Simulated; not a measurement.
# One crystal, many levels of theory: BeS (honeycomb bilayer)

Aim: the gap of BeS (honeycomb bilayer) at several levels of theory on one structure, with the time that each takes.

Calculated with an electronic-structure code; density functionals, hybrids and G0W0, plane waves, PAW.

### Step 1. Starting point

The cell holds 4 atoms: 2 Be and 2 S. Its edges and angles: a = 3.425 Å, b = 3.425 Å, c = 30.200 Å, α = 90.0°, β = 90.0°, γ = 120.0°. Regions: layer 1 (BeS-hc), 2 atoms (1 Be and 1 S); layer 2 (BeS-hc), 2 atoms (1 Be and 1 S). Vacuum lies along c.

As a file:

```cif
data_structure
_symmetry_space_group_name_H-M 'P 1'
_symmetry_Int_Tables_number 1
_cell_length_a 3.4246
_cell_length_b 3.4246
_cell_length_c 30.2000
_cell_angle_alpha 90.000
_cell_angle_beta 90.000
_cell_angle_gamma 120.000
_cell_volume 306.74
loop_
_atom_site_label
_atom_site_type_symbol
_atom_site_fract_x
_atom_site_fract_y
_atom_site_fract_z
_atom_site_occupancy
Be1 Be 0.33333 0.66667 0.44255 1
S2 S 0.66667 0.33333 0.44208 1
Be3 Be 0.33333 0.66667 0.55745 1
S4 S 0.00000 0.00000 0.55792 1
```

The structure was relaxed with PBEsol-D3(BJ). The runs that relaxed it are not among those shown. The default PAW set here is soft_2. Its files were made with PBE. The Coulomb interaction is cut off across the vacuum.

### Step 2. PBEsol on the 6×6×1 mesh

The cheap functional maps the bands first; the places of the edges decide which points the dearer methods must see.

This step: DFT, PBEsol, plane waves, PAW.

input.yaml

```yaml
crystal:
  lattice:
    - [3.4246351979, 0.0, 0.0]
    - [-1.712317599, 2.9658210801, 0.0]
    - [0.0, 0.0, 30.2]
  atoms:
    - { symbol: Be, position: [0.3333333333, 0.6666666667, 0.4425510562] }
    - { symbol: S, position: [0.6666666667, 0.3333333333, 0.4420772014] }
    - { symbol: Be, position: [0.3333333333, 0.6666666667, 0.5574489438] }
    - { symbol: S, position: [0.0, 0.0, 0.5579227986] }
  periodic: [true, true, false]
kpoints:
  mp_grid: { grid: [6, 6, 1] }
  band_path:
    path:
      - [0, 0, 0]
      - [0.5, 0, 0]
      - [0.3333333333333, 0.3333333333333, 0]
      - [0, 0, 0]
    npoints: 10
hamiltonian:
  xc: pbesol
scf:
  occupations: { method: fermi_dirac, width: 0.02 }
  n_extra_bands: 5
output:
  eigenvalues: true
  write_density: true
  write_potential: true
  elf: true
  volumetric_format: npy
```

Run with:

```
dft run input.yaml --threads 4 --pin off --max-ram 17510MiB --backend cpu --events-out ev --progress --plain --runs-dir out
```

Numbers of over 12 decimals in the logs are rounded to 6 here.

The log of the run:

```text
scf.n_extra_bands = 5 over 8 filled bands (N_el = 16.0): the run solves 13 bands
Engine: dft, aarch64-unknown-linux-gnu
Pseudopotentials: kind: paw
Pseudopotential: Be, paw, valence charge 2, recommended cutoff 420 eV (normal), Be.paw
Pseudopotential: S, paw, valence charge 6, recommended cutoff 420 eV (normal), S.paw
Functional definition: PBEsol
  exchange = pbesol_x
  correlation = pbesol_c
Crystal: 4 atoms, lattice volume = 306.737 Å³
Basis set: ecut = 420 eV, 6005 PW (Γ)
Bands: 13, of which v1, the nominal top of the filled ones, is band 8 counted from 1 (7 counted from 0)
Symmetry: 12 space group operations
Space group: P-3m1 (ITA 164), of the structure as read, at distance tolerance 6.7e-5 Å
k-points: 7 of 36
Non-local potential: Be, projectors of the file, l = 0: 2, l = 1: 2, l = 2: 1
Non-local potential: S, projectors of the file, l = 0: 2, l = 1: 2, l = 2: 2
PAW form: soft (Blöchl's): semilocal exchange-correlation on the pseudo side does not see the compensation charge
PAW frozen core: Be, regenerated for the run's functional, and the local potential with it (the file was generated under x = pbe(κ = 0.804, μ = 0.219515), c = pbe(β = 0.066725))
PAW frozen core: S, regenerated for the run's functional, and the local potential with it (the file was generated under x = pbe(κ = 0.804, μ = 0.219515), c = pbe(β = 0.066725))
PAW one-centre angular grid: Be, 110 points (default); XC on 64 Gauss nodes
PAW one-centre angular grid: S, 110 points (default); XC on 64 Gauss nodes
Initial density: superposition of atomic densities (neutral atoms: chi_scale 0, normalization atom), corrected by the library's trained network
Initial wavefunctions: pseudopotential atomic-orbital guess
Functional: x = pbesol(κ = 0.804, μ = 0.123457), c = pbesol(β = 0.046)
SCF iter   1: F=—  HF=-1953.759283 eV  |F-HF|=—  |Δ(HF+E_count)|=         —  Δρ=2.02e-3  dr2=3.48e-2  ethr=1.77e-3  ⟨swp⟩=15.3  Hψ=1047  notcnv=0
preconditioner: auto → none  [insulator: Δε(μ)=3.618 eV  Ē_g=10.676 eV  σ=0.020 eV  W_gap=1.00  n_scr=16 (ndim 8)  ℏωp=8.5 eV  f_vac=0.737  D(μ)=0.00/eV (n_scr^D=0)  ε∞_Penn≈1.6]
SCF iter   2: F=—  HF=-1953.750760 eV  |F-HF|=—  |Δ(HF+E_count)|=   8.52e-3  Δρ=8.17e-4  dr2=5.89e-3  ethr=2.18e-4  ⟨swp⟩=3.7  Hψ=267  notcnv=0  defer=7
SCF iter   3: F=—  HF=-1953.750080 eV  |F-HF|=—  |Δ(HF+E_count)|=   6.80e-4  Δρ=4.19e-4  dr2=1.96e-3  ethr=3.68e-5  ⟨swp⟩=3.0  Hψ=196  notcnv=0  defer=7
SCF iter   4: F=—  HF=-1953.749785 eV  |F-HF|=—  |Δ(HF+E_count)|=   2.95e-4  Δρ=1.71e-4  dr2=1.22e-4  ethr=1.23e-5  ⟨swp⟩=2.9  Hψ=166  notcnv=0  defer=7
SCF iter   5: F=—  HF=-1953.749888 eV  |F-HF|=—  |Δ(HF+E_count)|=   1.03e-4  Δρ=3.44e-5  dr2=3.32e-6  ethr=7.60e-7  ⟨swp⟩=3.0  Hψ=164  notcnv=0  defer=7
SCF iter   6: F=—  HF=-1953.749904 eV  |F-HF|=—  |Δ(HF+E_count)|=   1.53e-5  Δρ=6.27e-6  dr2=1.01e-7  ethr=2.08e-8  ⟨swp⟩=2.7  Hψ=179  notcnv=0  defer=7
SCF iter   7: F=-1953.749904 eV  HF=-1953.749904 eV  |F-HF|=1.20e-9  |Δ(HF+E_count)|=   2.40e-7  Δρ=7.04e-7  dr2=2.49e-9  ethr=6.25e-10  ⟨swp⟩=13.4  Hψ=578  notcnv=0
SCF 1 converged in 7 iterations: F = -1953.749904 eV  dr2 = 2.49e-9
[...]
NSCF: frozen V_eff on 31 k-points
WARN: The output density's exchange-correlation potential varies sharply where the density is thin. Do not read a vacuum level from v_tot or v_xc, or from such a field of the output density. On a cell that repeats whose density bears no net charge and no dipole along the vacuum's axis use v_es (v_loc + v_h of the components); under efield.dipole_correction with no amplitude use v_es + v_field, which holds any externa [...]
SCF converged after 7 iterations
Free energy (F): -1953.749904 eV
Harris-Foulkes:  -1953.749904 eV  (|F-HF|=1.20e-9)
Internal energy: -1953.749904 eV  (E = F + TS)
E sigma→0 (E₀):  -1953.749904 eV
Fermi energy:    -4.688340 eV
--- Per-component energies (eV) ---
  E_band       = -175.420511
  E_kinetic    = 254.587730
  E_local      = -12760.814572  (includes V_loc(G=0)·N_el)
  E_nonlocal   = 66.555484
  E_hartree    = 6246.184054
  E_xc         = -230.618635
  E_vxc        = -215.150766  (∫ρ·V_xc dr)
  E_paw        = -1283.182732  (= ΣΔE_a)
  E_vpaw       = -12.963992  (= ΣTr[D̂ρ^β])
  E_aug_tail   = 0.000002  (compensation charges beyond the density's cutoff)
  E_ewald      = 5753.395805
  E_core_change = 0.142961  (= ΣΔE_core)
  E_smearing   = -0.000000  (= −TS)
  E_closure    = 0.000000  (closes the sum)
  Σ components = -1953.749904   (vs F -1953.749904, Δ=0.00e0)
--- Band table (eV; the first three rows and the last of 7) ---
  k-point 0: bands = [... 4 lower, -7.0268, -7.0268, -7.0254, -7.0254, -1.5295 (-1.5295°), -0.6110 (-0.6131°), 0.0382, 0.0382, ... 1 higher]
  k-point 1: bands = [... 4 lower, -8.2237, -7.6402, -7.5336, -7.4437, -1.0291 (-1.0291°), -0.5436 (-0.5436°), -0.1572 (-0.1586°), -0.0097, ... 1 higher]
  k-point 2: bands = [... 4 lower, -8.2588, -8.1337, -7.9603, -6.9678, -1.6117, -1.1072, -0.7558, -0.2946, ... 1 higher]
  k-point 6: bands = [... 4 lower, -10.4028, -10.0892, -6.5369, -6.5369, -2.8555, -1.0664, 1.4772, 1.4772, ... 1 higher]
  ° read free of the cell's end (the report's vacuum.weakly_bound_levels)
```

Wall time 1.7 s (4 threads of Arm Neoverse V1, shared host); peak memory 0.48 GiB; 6 s of CPU time.

Numbers from this step:

```
filled bands                    : 8
gap                             : 3.624 eV
valence top at                  : k = (0.300, 0.300, 0.000)
conduction bottom at            : K
least direct gap                : 3.668 eV
cell height                     : 30.20 Å
thickness between outer atoms   : 3.499 Å
ionisation potential (top face) : 6.480 eV
electron affinity (top face)    : 2.856 eV
```

The gap is indirect, with the least direct gap 0.04 eV higher.

### Step 3. PBEsol+SOC on the 6×6×1 mesh

The many-body steps leave out spin-orbit coupling, so its effect is taken from a two-component run, with twice the bands.

This step: DFT, PBEsol with spin-orbit coupling, plane waves, PAW.

input.yaml, the sections that differ from step 2:

```yaml
kpoints:
  mp_grid: { grid: [6, 6, 1] }
  band_path:
    path:
      - [0.0, 0.0, 0.0]
      - [0.5, 0.0, 0.0]
      - [0.3333333333, 0.3333333333, 0.0]
      - [0.3, 0.3, 0.0]
      - [0.35, 0.3, 0.0]
    npoints: 1
scf:
  occupations: { method: fixed }
  n_extra_bands: 10
magnetization:
  noncollinear: true
  spin_orbit: true
# crystal, hamiltonian, output: as in step 2
```

The log of the run:

```text
[...]
non-collinear run that drives no moment, with spin-orbit: no starting moment large enough to seed its density (crystal.atoms[].spin), no starting occupations that ask for one, no magnetisation constraint and no magnetic field, so the semilocal B_xc is pinned to zero
Crystal: 4 atoms, lattice volume = 306.737 Å³
Basis set: ecut = 420 eV, 6005 PW (Γ)
Bands: 26, of which v1, the nominal top of the filled ones, is band 16 counted from 1 (15 counted from 0)
Symmetry: 12 space group operations + 12 with time reversal
[...]
k-points: 7 of 36
Projection manifold: j_resolved (fully-relativistic pseudo-atomic orbitals)
[...]
SCF iter   1: F=—  HF=-1954.397765 eV  |F-HF|=—  |Δ(HF+E_count)|=         —  Δρ=2.25e-2  dr2=1.91e0  dr2_m=0.00e0 (ungated)  ethr=3.10e-3  |M|=0.00e0 ∫|m|=0.00e0 μB  |m|>n=0.0e0 m-floor=0.0e0 τ_xc=0.0e0  β_m=0.30  ⟨swp⟩=10.4  Hψ=625  notcnv=0  defer=38
[...]
site 1: m = (+0.0000, +0.0000, +0.0000) μB, |m| = 0.0000 μB  (R = 0.82 Å)
  site 2: m = (+0.0000, +0.0000, +0.0000) μB, |m| = 0.0000 μB  (R = 0.82 Å)
  site 3: m = (+0.0000, +0.0000, +0.0000) μB, |m| = 0.0000 μB  (R = 0.82 Å)
Free energy (F): -1953.760997 eV
[...]
Internal energy: -1953.760997 eV  (E = F + TS)
E sigma→0 (E₀):  -1953.760997 eV
Fermi energy:    -6.536783 eV
[...]
--- Band table (eV; the first three rows and the last of 7) ---
  k-point 0: bands = [... 12 lower, -6.9984, -6.9984, -6.9972, -6.9972, -1.5295 (-1.5295°), -1.5295 (-1.5295°), -0.6108 (-0.6130°), -0.6108 (-0.6130°), ... 6 higher]
  k-point 1: bands = [... 12 lower, -7.5311, -7.5311, -7.4416, -7.4416, -1.0291 (-1.0292°), -1.0291 (-1.0292°), -0.5437 (-0.5437°), -0.5437 (-0.5437°), ... 6 higher]
  k-point 2: bands = [... 12 lower, -7.9585, -7.9585, -6.9674, -6.9674, -1.6118, -1.6118, -1.1074, -1.1074, ... 6 higher]
  k-point 6: bands = [... 12 lower, -6.5371, -6.5371, -6.5368, -6.5368, -2.8557, -2.8557, -1.0666, -1.0666, ... 6 higher]
  ° read free of the cell's end (the report's vacuum.weakly_bound_levels)
[key lines of the parts left out:]
SCF converged after 8 iterations
Magnetization: |M| = 0.0000 μB,  M = (+0.0000, +0.0000, +0.0000) μB
```

Elapsed: 9 s, on 4 threads; peak memory 1 GiB.

This step gave:

```
gap                             : 3.624 eV
valence top at                  : k = (0.300, 0.300, 0.000)
conduction bottom at            : K
least direct gap                : 3.668 eV
cell height                     : 30.20 Å
thickness between outer atoms   : 3.499 Å
ionisation potential (top face) : 6.480 eV
electron affinity (top face)    : 2.856 eV
```

The gap is that of PBEsol.

### Step 4. HSE06 on the 6×6×1 mesh

The screened hybrid is the usual rung above semilocal functionals: a quarter of exact exchange, cut off beyond a few ångström.

This step: DFT, HSE06, plane waves, PAW.

Edit input.yaml of step 3 so:

```diff
@@ -22,14 +22,7 @@
 hamiltonian:
-  xc: pbesol
+  xc: hse06
 scf:
   occupations: { method: fixed }
-  n_extra_bands: 10
-magnetization:
-  noncollinear: true
-  spin_orbit: true
+  n_extra_bands: 5
 output:
   eigenvalues: true
-  write_density: true
-  write_potential: true
-  elf: true
-  volumetric_format: npy
```

The log of the run:

```text
[...]
davidson cushion auto → on  (no smearing: the cushion is to keep the highest requested band from converging to the state above it; pin scf.eigensolver.cushion to override)
Crystal: 4 atoms, lattice volume = 306.737 Å³
Basis set: ecut = 420 eV, 6005 PW (Γ)
Bands: 13, of which v1, the nominal top of the filled ones, is band 8 counted from 1 (7 counted from 0)
[... 1 set-up line as in the run before ...]
[...]
k-points: 7 of 36
[...]
k-point 0: bands = [... 4 lower, -7.7277, -7.7277, -7.7250, -7.7250, -1.1610, -0.4642, 0.2332, 0.5631, ... 1 higher]
  k-point 1: bands = [... 4 lower, -9.0056, -8.3784, -8.2635, -8.1687, -0.6169, -0.0944, 0.2151, 0.4329, ... 1 higher]
  k-point 2: bands = [... 4 lower, -9.0498, -8.9161, -8.6831, -7.6515, -1.0423, -0.5034, -0.1196, 0.2835, ... 1 higher]
  k-point 6: bands = [... 4 lower, -11.4060, -11.1070, -7.1991, -7.1991, -2.3150, -0.4321, 2.0516, 2.0516, ... 1 higher]
  the weakly bound empty levels are not read free of the cell's end (exact_exchange)
[key lines of the parts left out:]
Free energy (F): -1994.609332 eV
Fermi energy:    -7.199060 eV
```

Elapsed: 50 s, on 4 threads; peak memory 1.4 GiB; 3.2 min of CPU time.

This step gave:

```yaml
gap: 4.824 eV
valence_top_at: k = (0.300, 0.300, 0.000)
conduction_bottom_at: K
least_direct_gap: 4.866 eV
ionisation_potential_top_face: 7.139 eV
electron_affinity_top_face: 2.315 eV
```

The gap stands +1.20 eV against PBEsol.

### Step 5. G0W0@PBEsol, 6×6×1 mesh, 452 empty bands, screening to 75 eV

G0W0 replaces the xc potential by the self-energy, built once from these orbitals. Only a window of levels is corrected, while the sums run over the empty bands that the input names.

This step: G0W0 on PBEsol, plane waves, PAW.

Edit input.yaml of step 4 so:

```diff
@@ -13,16 +13,12 @@
   mp_grid: { grid: [6, 6, 1] }
-  band_path:
-    path:
-      - [0.0, 0.0, 0.0]
-      - [0.5, 0.0, 0.0]
-      - [0.3333333333, 0.3333333333, 0.0]
-      - [0.3, 0.3, 0.0]
-      - [0.35, 0.3, 0.0]
-    npoints: 1
 hamiltonian:
-  xc: hse06
+  xc: pbesol
 scf:
   occupations: { method: fixed }
-  n_extra_bands: 5
-output:
-  eigenvalues: true
+  convergence: { dr2_threshold: 1.0e-10 }
+gw:
+  n_empty_bands: 452
+  ecut_chi: 75.0
+  qp_bands: [v2, c2]
+  qp_kpoints: band_edges
+  screening: { model: contour_deformation }
```

The log of the run:

```text
[...]
Crystal: 4 atoms, lattice volume = 306.737 Å³
Basis set: ecut = 420 eV, 6005 PW (Γ)
Bands: 12, of which v1, the nominal top of the filled ones, is band 8 counted from 1 (7 counted from 0)
[... 1 set-up line as in the run before ...]
[...]
k-points: 7 of 36
[...]
1    10     -0.5435    -5.5789    -3.5184   -10.2843  0.8105     0.6651     0.6434  root
[...]
6     7     -6.5368   -17.3564     1.9572   -14.1964  0.7694    -7.7655    -7.7397  root
     6     8     -6.5368   -17.3564     1.9572   -14.1964  0.7694    -7.7655    -7.7397  root
     6     9     -2.8555    -4.2114    -3.4389    -8.5723  0.8057    -1.9217    -1.9335  root
     6    10     -1.0663    -4.0789    -3.8917    -9.0150  0.7903    -0.0004    -0.0220  root
[key lines of the parts left out:]
SCF converged after 9 iterations
Free energy (F): -1953.749904 eV
Fermi energy:    -6.536840 eV
```

Elapsed: 94 s, on 4 threads; peak memory 2.5 GiB; 6.1 min of CPU time.

Numbers from this step:

* bands summed: 460
* plane waves in the screening matrix: 481
* G0W0 gap on the mesh: 5.806 eV
* k of the valence top: 0.3333, 0.3333, 0
* k of the conduction bottom: 0.3333, 0.3333, 0
* starting gap on the mesh: 3.681 eV
* least direct G0W0 gap on the computed points: 5.806 eV

The gap on the mesh goes from 3.68 eV to 5.81 eV, a correction of +2.12 eV. Between the two edge states, bare exchange in place of the xc potential would open the gap by 7.52 eV, and correlation takes back 5.40 eV. The start differs from the 3.62 eV found before because this mesh misses an edge.

### Step 6. Gap and cost by level

Times are wall times on 4 threads of Arm Neoverse V1, shared host, good to a factor of about two. G0W0 rows are gaps on the mesh, lowered by the amount that the mesh misses the start's edges, a rough step that assumes the same correction there, and left as they are where G0W0 moved an edge. Each GW time includes its own self-consistent start, and the row with a band path holds that path's cost.

| level | mesh | empty bands, cutoff | gap (eV) | least direct gap (eV) | time |
| --- | --- | --- | --- | --- | --- |
| PBEsol | 6×6×1 | - | 3.62 | 3.67 | 1.7 s |
| PBEsol+SOC | 6×6×1 | - | 3.62 | 3.67 | 9 s |
| HSE06 | 6×6×1 | - | 4.82 | 4.87 | 50 s |
| G0W0@PBEsol | 6×6×1 | 452, 75 eV | 5.75 | - | 94 s |

### Step 7. What came out

* PBEsol: 3.62 eV
* PBEsol+SOC: 3.62 eV
* HSE06: 4.82 eV
* G0W0@PBEsol: 5.75 eV (460 bands)
* how G0W0 is read: gap on the mesh, lowered by the amount that the mesh misses the start's edges, a rough step that assumes the same correction there
* known limits: not at the basis limit; coarse mesh for a sheet

No functional comes within 0.25 eV of G0W0@PBEsol. Of the functionals, HSE06 lies nearest G0W0@PBEsol (−0.93 eV). Spin-orbit coupling changes the PBEsol gap by −0.0002 eV; only rows marked SOC hold it. Bands and cutoff are finite, so the gap is not at the basis limit. The miss can reach some tenths of an eV and take either sign; the mesh is an error of its own. The mesh in the plane is coarse for a sheet; gap and any exciton binding can still move on denser ones.

[Paths, hosts, dates, memory and timing lines, banners, echoed tables and standing remarks are left out of the program output.]

[Logs are printed without paths, hosts, clocks, repeated set-up lines and the standing remarks that a program may print on its own settings, such as how far it seeks lower states.]

[Runs of the session that timed out or met a known fault of the program may be left out.]

[Cells called generated may have been cut or substituted from an entry of the Crystallography Open Database or the Materials Project.]

[Hosts, paths, dates, database ids (printed as entryN), source tags and the programs' standing remarks are cut or masked in the printed files.]
